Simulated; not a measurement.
# SnTeS monolayer, Janus: phonon inputs changed, part 2 of 2

Wanted: the effect of changed and faulty phonon settings on SnTeS monolayer, Janus.

DFT LDA, scalar-relativistic, plane waves, PAW; PAW set soft_1.

So far, highest frequency on the path or at a solved wavevector (cm⁻¹): step 3 (response at finite wavevector) 301.

## 5. Test: a typed displacement of 0.08 Å

The change under test: a typed displacement of 0.08 Å. A short step drowns in force noise and a long one picks up anharmonic terms. Against the base run the input also has finite displacements, to which this key belongs, in place of linear response, in a 2×2×1 supercell.

This step: DFT LDA, scalar-relativistic, plane waves, PAW; PAW set soft_1.

input.yaml reads:

```yaml
crystal:
  lattice:
    - [3.7876480571, 0.0, 0.0]
    - [-1.8938240286, 3.2801994381, 0.0]
    - [0.0, 0.0, 30.0]
  atoms:
    - { symbol: Sn, position: [0.0, 0.0, 0.3375998816] }
    - { symbol: S, position: [0.3333333333, 0.6666666667, 0.3845148346] }
    - { symbol: Te, position: [0.6666666667, 0.3333333333, 0.2745519505] }
  periodic: [true, true, false]
kpoints:
  mp_grid: { grid: [12, 12, 1] }
hamiltonian:
  xc: lda
  pseudopotentials: { kind: paw, paw: { folder: soft_1 }, xc_functional: pbe }
scf:
  occupations: { method: methfessel_paxton, width: 0.2 }
output:
  eigenvalues: true
phonons:
  method: fd
  supercell: [2, 2, 1]
  temperatures: { t_max: 1000, t_step: 50 }
  qpath:
    path:
      - [0.0, 0.0, 0.0]
      - [0.5, 0.0, 0.0]
      - [0.33333333, 0.33333333, 0.0]
      - [0.0, 0.0, 0.0]
    npoints: 10
  amplitude: 0.08
```

Command:

```console
$ dft run input.yaml --threads 8 --pin off --max-ram 16384MiB --backend cpu --events-out ev --progress --plain --runs-dir out
```

Numbers of over 12 decimals in the logs are rounded to 6 here.

Output:

```text
Engine: dft, aarch64-unknown-linux-gnu
Pseudopotentials: kind: paw
Pseudopotential: Sn, paw, valence charge 14, recommended cutoff 420 eV (normal), soft_1/Sn.paw
Pseudopotential: S, paw, valence charge 6, recommended cutoff 420 eV (normal), soft_1/S.paw
Pseudopotential: Te, paw, valence charge 16, recommended cutoff 420 eV (normal), soft_1/Te.paw
Functional definition: SPW92
  exchange = slater_x
  correlation = pw_c
Crystal: 12 atoms, lattice volume = 1490.909 Å³
Basis set: ecut = 420 eV, 29165 PW (Γ)
Bands: 88, of which v1, the nominal top of the filled ones, is band 72 counted from 1 (71 counted from 0)
Symmetry: 24 space group operations
k-points: 7 of 36 (time reversal used)
Non-local potential: Sn, projectors of the file, l = 0: 2, l = 1: 2, l = 2: 2, l = 3: 1
Non-local potential: S, projectors of the file, l = 0: 2, l = 1: 2, l = 2: 1
Non-local potential: Te, projectors of the file, l = 0: 2, l = 1: 2, l = 2: 2, l = 3: 1
PAW form: soft (Blöchl's): semilocal exchange-correlation on the pseudo side does not see the compensation charge
PAW frozen core: Sn, regenerated for the run's functional, and the local potential with it (the file was generated under x = pbe(κ = 0.804, μ = 0.219515), c = pbe(β = 0.066725))
PAW frozen core: S, regenerated for the run's functional, and the local potential with it (the file was generated under x = pbe(κ = 0.804, μ = 0.219515), c = pbe(β = 0.066725))
PAW frozen core: Te, regenerated for the run's functional, and the local potential with it (the file was generated under x = pbe(κ = 0.804, μ = 0.219515), c = pbe(β = 0.066725))
PAW one-centre angular grid: Sn, 590 points (default); XC on 64 Gauss nodes
PAW one-centre angular grid: S, 110 points (default); XC on 64 Gauss nodes
PAW one-centre angular grid: Te, 590 points (default); XC on 64 Gauss nodes
Initial density: handed on by an earlier stage of this run
Initial wavefunctions: those handed on with the density
Functional: x = slater, c = lda
SCF iter   1: F=—  HF=-54306.782459 eV  |F-HF|=—  |Δ(HF+E_count)|=         —  Δρ=9.99e-8  dr2=1.01e-10  ethr=6.94e-12  ⟨swp⟩=3.6  Hψ=1390  notcnv=0
preconditioner: auto → LDOS  [metal: Δε(μ)=0.056 eV  Ē_g=8.810 eV  σ=0.200 eV  W_gap=0.23  n_scr=148 (ndim 8)  ℏωp=7.7 eV  f_vac=0.757  D(μ)=5.06/eV (n_scr^D=6)  β→1.0]
SCF iter   2: F=-54306.782459 eV  HF=-54306.782459 eV  |F-HF|=1.89e-10  |Δ(HF+E_count)|=  7.79e-10  S|Δr|=    0.00e0  Δρ=4.01e-8  dr2=4.31e-11  ethr=1.00e-12  ⟨swp⟩=6.3  Hψ=2389  notcnv=0
SCF 1 converged in 2 iterations: F = -54306.782459 eV  dr2 = 4.31e-11
[...]
phonons: the bands overlap, so this run is a metal and interpolates without the dipole-dipole term. If the crystal is really an insulator or semiconductor, its LO-TO splitting is missing
Symmetry: 2 space group operations
k-points: 13 of 36 (time reversal used)
[...]
SCF 2 converged in 10 iterations: F = -54306.758291 eV  dr2 = 1.22e-11
[...]
SCF 3 converged in 8 iterations: F = -54306.758592 eV  dr2 = 2.41e-11
[...]
SCF 4 converged in 9 iterations: F = -54306.768239 eV  dr2 = 6.41e-11
[...]
SCF 5 converged in 8 iterations: F = -54306.765568 eV  dr2 = 7.48e-11
[...]
SCF 6 converged in 9 iterations: F = -54306.768449 eV  dr2 = 2.67e-11
[...]
SCF 7 converged in 8 iterations: F = -54306.771272 eV  dr2 = 2.36e-11
the harmonic batch is solved at displacements of 0.04 Å and a dr2 threshold of 1.0e-9 eV too, to whose constants those of the typed 0.08 Å and 1.0e-9 eV are held (scf.occupations.method, Limitations)
[...]
SCF 8 converged in 2 iterations: F = -54306.782459 eV  dr2 = 4.31e-11
[...]
SCF 9 converged in 9 iterations: F = -54306.776478 eV  dr2 = 1.17e-11
[...]
SCF 10 converged in 9 iterations: F = -54306.776525 eV  dr2 = 9.68e-12
[...]
SCF 11 converged in 9 iterations: F = -54306.778765 eV  dr2 = 1.39e-11
[...]
SCF 12 converged in 9 iterations: F = -54306.778430 eV  dr2 = 1.54e-11
[...]
SCF 13 converged in 9 iterations: F = -54306.779158 eV  dr2 = 7.12e-12
[...]
SCF 14 converged in 9 iterations: F = -54306.779497 eV  dr2 = 1.14e-11
```

Wall time 4 min (8 threads of Arm Neoverse V2, shared host); peak memory 5 GiB.

The run was cut off at the time limit after its SCF cycle had converged; no result of it is taken.

The program's message: “Warning:”

## 6. Test: a typed displacement of 0.002 Å

The change under test: a typed displacement of 0.002 Å. A short step drowns in force noise and a long one picks up anharmonic terms. Against the base run the input also has finite displacements, to which this key belongs, in place of linear response, in a 2×2×1 supercell.

Changes to input.yaml since step 5:

```diff
@@ -30,2 +30,2 @@
     npoints: 10
-  amplitude: 0.08
+  amplitude: 0.002
```

Output:

```text
[...]
Crystal: 12 atoms, lattice volume = 1490.909 Å³
Basis set: ecut = 420 eV, 29165 PW (Γ)
Bands: 88, of which v1, the nominal top of the filled ones, is band 72 counted from 1 (71 counted from 0)
Symmetry: 24 space group operations
k-points: 7 of 36 (time reversal used)
[...]
SCF iter   1: F=—  HF=-54306.782459 eV  |F-HF|=—  |Δ(HF+E_count)|=         —  Δρ=2.12e-8  dr2=7.22e-12  ethr=1.00e-12  ⟨swp⟩=3.0  Hψ=1549  notcnv=0
[...]
SCF iter   2: F=-54306.782459 eV  HF=-54306.782459 eV  |F-HF|=7.28e-11  |Δ(HF+E_count)|=  2.91e-11  S|Δr|=    0.00e0  Δρ=1.43e-8  dr2=4.60e-12  ethr=1.00e-12  ⟨swp⟩=6.1  Hψ=2546  notcnv=0
SCF 1 converged in 2 iterations: F = -54306.782459 eV  dr2 = 4.60e-12
[...]
Symmetry: 2 space group operations
k-points: 13 of 36 (time reversal used)
[...]
SCF iter   8: F=-54306.782444 eV  HF=-54306.782444 eV  |F-HF|=2.18e-10  |Δ(HF+E_count)|=  8.00e-11  S|Δr|=    0.00e0  Δρ=4.70e-9  dr2=4.85e-13  ethr=1.00e-12  ⟨swp⟩=11.2  Hψ=7433  notcnv=0
SCF 2 converged in 8 iterations: F = -54306.782444 eV  dr2 = 4.85e-13
[...]
SCF iter   3: F=-54306.782445 eV  HF=-54306.782445 eV  |F-HF|=8.73e-11  |Δ(HF+E_count)|=  1.46e-11  S|Δr|=    0.00e0  Δρ=5.62e-9  dr2=1.14e-12  ethr=1.00e-12  ⟨swp⟩=11.3  Hψ=7542  notcnv=0
SCF 3 converged in 3 iterations: F = -54306.782445 eV  dr2 = 1.14e-12
[...]
SCF iter   8: F=-54306.782450 eV  HF=-54306.782450 eV  |F-HF|=1.46e-11  |Δ(HF+E_count)|=  1.31e-10  S|Δr|=    0.00e0  Δρ=8.60e-9  dr2=2.11e-12  ethr=1.00e-12  ⟨swp⟩=10.6  Hψ=7181  notcnv=0
SCF 4 converged in 8 iterations: F = -54306.782450 eV  dr2 = 2.11e-12
[...]
SCF iter   4: F=-54306.782449 eV  HF=-54306.782449 eV  |F-HF|=2.91e-11  |Δ(HF+E_count)|=  1.46e-11  S|Δr|=    0.00e0  Δρ=3.93e-9  dr2=3.77e-13  ethr=1.00e-12  ⟨swp⟩=7.5  Hψ=5507  notcnv=0
SCF 5 converged in 4 iterations: F = -54306.782449 eV  dr2 = 3.77e-13
[...]
SCF iter   8: F=-54306.782452 eV  HF=-54306.782452 eV  |F-HF|=2.91e-11  |Δ(HF+E_count)|=  2.91e-11  S|Δr|=    0.00e0  Δρ=7.53e-9  dr2=1.74e-12  ethr=1.00e-12  ⟨swp⟩=11.0  Hψ=7646  notcnv=0
SCF 6 converged in 8 iterations: F = -54306.782452 eV  dr2 = 1.74e-12
[...]
SCF iter   3: F=-54306.782451 eV  HF=-54306.782451 eV  |F-HF|=8.73e-11  |Δ(HF+E_count)|=  3.57e-10  S|Δr|=    0.00e0  Δρ=7.29e-9  dr2=1.15e-12  ethr=1.00e-12  ⟨swp⟩=10.8  Hψ=8428  notcnv=0
SCF 7 converged in 3 iterations: F = -54306.782451 eV  dr2 = 1.15e-12
SCF converged after 2 iterations
[...]
Free energy (F): -54306.782459 eV
[...]
Internal energy: -54306.776586 eV  (E = F + TS)
E sigma→0 (E₀):  -54306.780991 eV
Entropy (-TS):   -0.005874 eV (-0.489 meV/atom)
Fermi energy:    -5.276968 eV
[...]
--- Forces (eV/Å), atoms counted from 1 ---
  atom   1  Sn     0.00000000     0.00000000    -0.00035606
  atom   2  S      0.00000000     0.00000000     0.00022048
  atom   3  Te    -0.00000000    -0.00000000     0.00036649
  atom   4  Sn     0.00000000     0.00000000    -0.00035606
  atom   5  S      0.00000000     0.00000000     0.00022048
  atom   6  Te    -0.00000000    -0.00000000     0.00036649
  atom   7  Sn     0.00000000     0.00000000    -0.00035606
  atom   8  S      0.00000000     0.00000000     0.00022048
  atom   9  Te    -0.00000000    -0.00000000     0.00036649
  atom  10  Sn     0.00000000     0.00000000    -0.00035606
  atom  11  S      0.00000000     0.00000000     0.00022048
  atom  12  Te    -0.00000000    -0.00000000     0.00036649
  max |Σ_I F_I| component: 9.24e-4 eV/Å
--- Band table (eV; the first three rows and the last of 7) ---
  k-point 0: bands = [... 68 lower, -5.9988, -5.9988, -5.6297, -5.6297, -5.6297, -4.9374, -4.9374, -4.7687, ... 12 higher]
  k-point 1: bands = [... 68 lower, -6.3960, -5.9438, -5.6300, -5.4802, -5.2373, -5.2373, -5.0358, -4.3734, ... 12 higher]
  k-point 2: bands = [... 68 lower, -6.6578, -6.6578, -5.7859, -5.2730, -5.0315, -4.7014, -4.7014, -4.0475, ... 12 higher]
  k-point 6: bands = [... 68 lower, -6.7914, -6.3124, -6.3124, -6.3124, -4.7315, -4.0270, -4.0270, -4.0270, ... 12 higher]
  ° read free of the cell's end (the report's vacuum.weakly_bound_levels)
--- Phonons: 6 displaced members + reference (amplitude 0.002 Å, Σ member SCF iterations 34) ---
  symmetry images taken by strict's conditions (phonons.symmetry_images: auto; settled by no image being taken that strict refuses); asymmetry of the core-correction force 1.5e-7 eV/Å at the most on a site, 1.0e-6 eV/Å summed over every site of the supercell
  ASR residual: 1.425e-2 → 0.000e0 eV/Å²; symmetrization residual: 9.618e-5 eV/Å²
  largest component of a force at the reference: 3.7e-4 eV/Å
  ASR residual per site (eV/Å²): 7.46e-3 1.43e-2 3.36e-3
  Γ frequencies (cm⁻¹): 0.00 0.00 0.00 87.76 87.76 144.58 179.41 179.41 300.70
[...]
```

Run time: 92 s. Hardware: 8 threads; peak memory 5 GiB.

Numbers from this step:

```yaml
atoms_in_the_supercell: 12
sum_rule_residual_before_enforcement: 0.01425 eV/Å²
lowest_frequency_on_the_path: -17.34 cm⁻¹
```

Patterns of degenerate modes are one choice out of their space. Modes at Γ, with each element's share of the kinetic energy:

| mode | frequency (cm⁻¹) | symmetry | Sn % | S % | Te % |
| --- | --- | --- | --- | --- | --- |
| 1 | 0.0 | acoustic | 43 | 12 | 46 |
| 2 | 0.0 | acoustic | 43 | 12 | 46 |
| 3 | 0.0 | acoustic | 43 | 12 | 46 |
| 4 | 87.8 | E | 37 | 9 | 54 |
| 5 | 87.8 | E | 37 | 9 | 54 |
| 6 | 144.6 | A1 | 36 | 10 | 54 |
| 7 | 179.4 | E | 20 | 80 | 0 |
| 8 | 179.4 | E | 20 | 80 | 0 |
| 9 | 300.7 | A1 | 21 | 79 | 0 |

With finite displacements and a typed displacement of 0.002 Å in place of linear response, the modes at Γ move by less than 0.1 cm⁻¹.

## 7. Results

```json
{"highest optical mode at the zone centre (no LO-TO term), base": "301 cm⁻¹", "lowest optical zone-centre mode, base": "87.8 cm⁻¹", "highest optical mode at the zone centre (no LO-TO term), a typed displacement of 0.002 Å": "301 cm⁻¹", "lowest optical zone-centre mode, a typed displacement of 0.002 Å": "87.8 cm⁻¹"}
```

In words: With finite displacements in a 5×5×3 supercell the run was refused at the start: a supercell that doesn't divide the k mesh. With a typed displacement of 0.08 Å the run was stopped at its time limit after 240 s, which says nothing on the setting. With finite displacements and a typed displacement of 0.002 Å in place of linear response, the modes at Γ move by less than 0.1 cm⁻¹. With no gap, or one that is small against the smearing, the frequencies hang on the k mesh and the smearing, most of all near Kohn anomalies. In a sheet or slab the interpolated bending branch near Γ is rough, since the rotational sum rule isn't imposed. A semilocal functional can close a gap that the real compound would have, so the metallic treatment may be an artefact of the level. Spin-orbit coupling is left out, which can matter for the heavy elements here. The PAW files were made for PBE and serve the other functionals too. The starting cell was built on a prototype and not taken from a measurement. These are harmonic frequencies at zero temperature: anharmonic shifts, linewidths and thermal expansion are left out.

[Logs are printed without paths, hosts, clocks, repeated set-up lines and the standing remarks that a program may print on its own settings, such as how far it seeks lower states.]

[Hosts, paths, dates, database ids (printed as entryN), source tags and the programs' standing remarks are cut or masked in the printed files.]
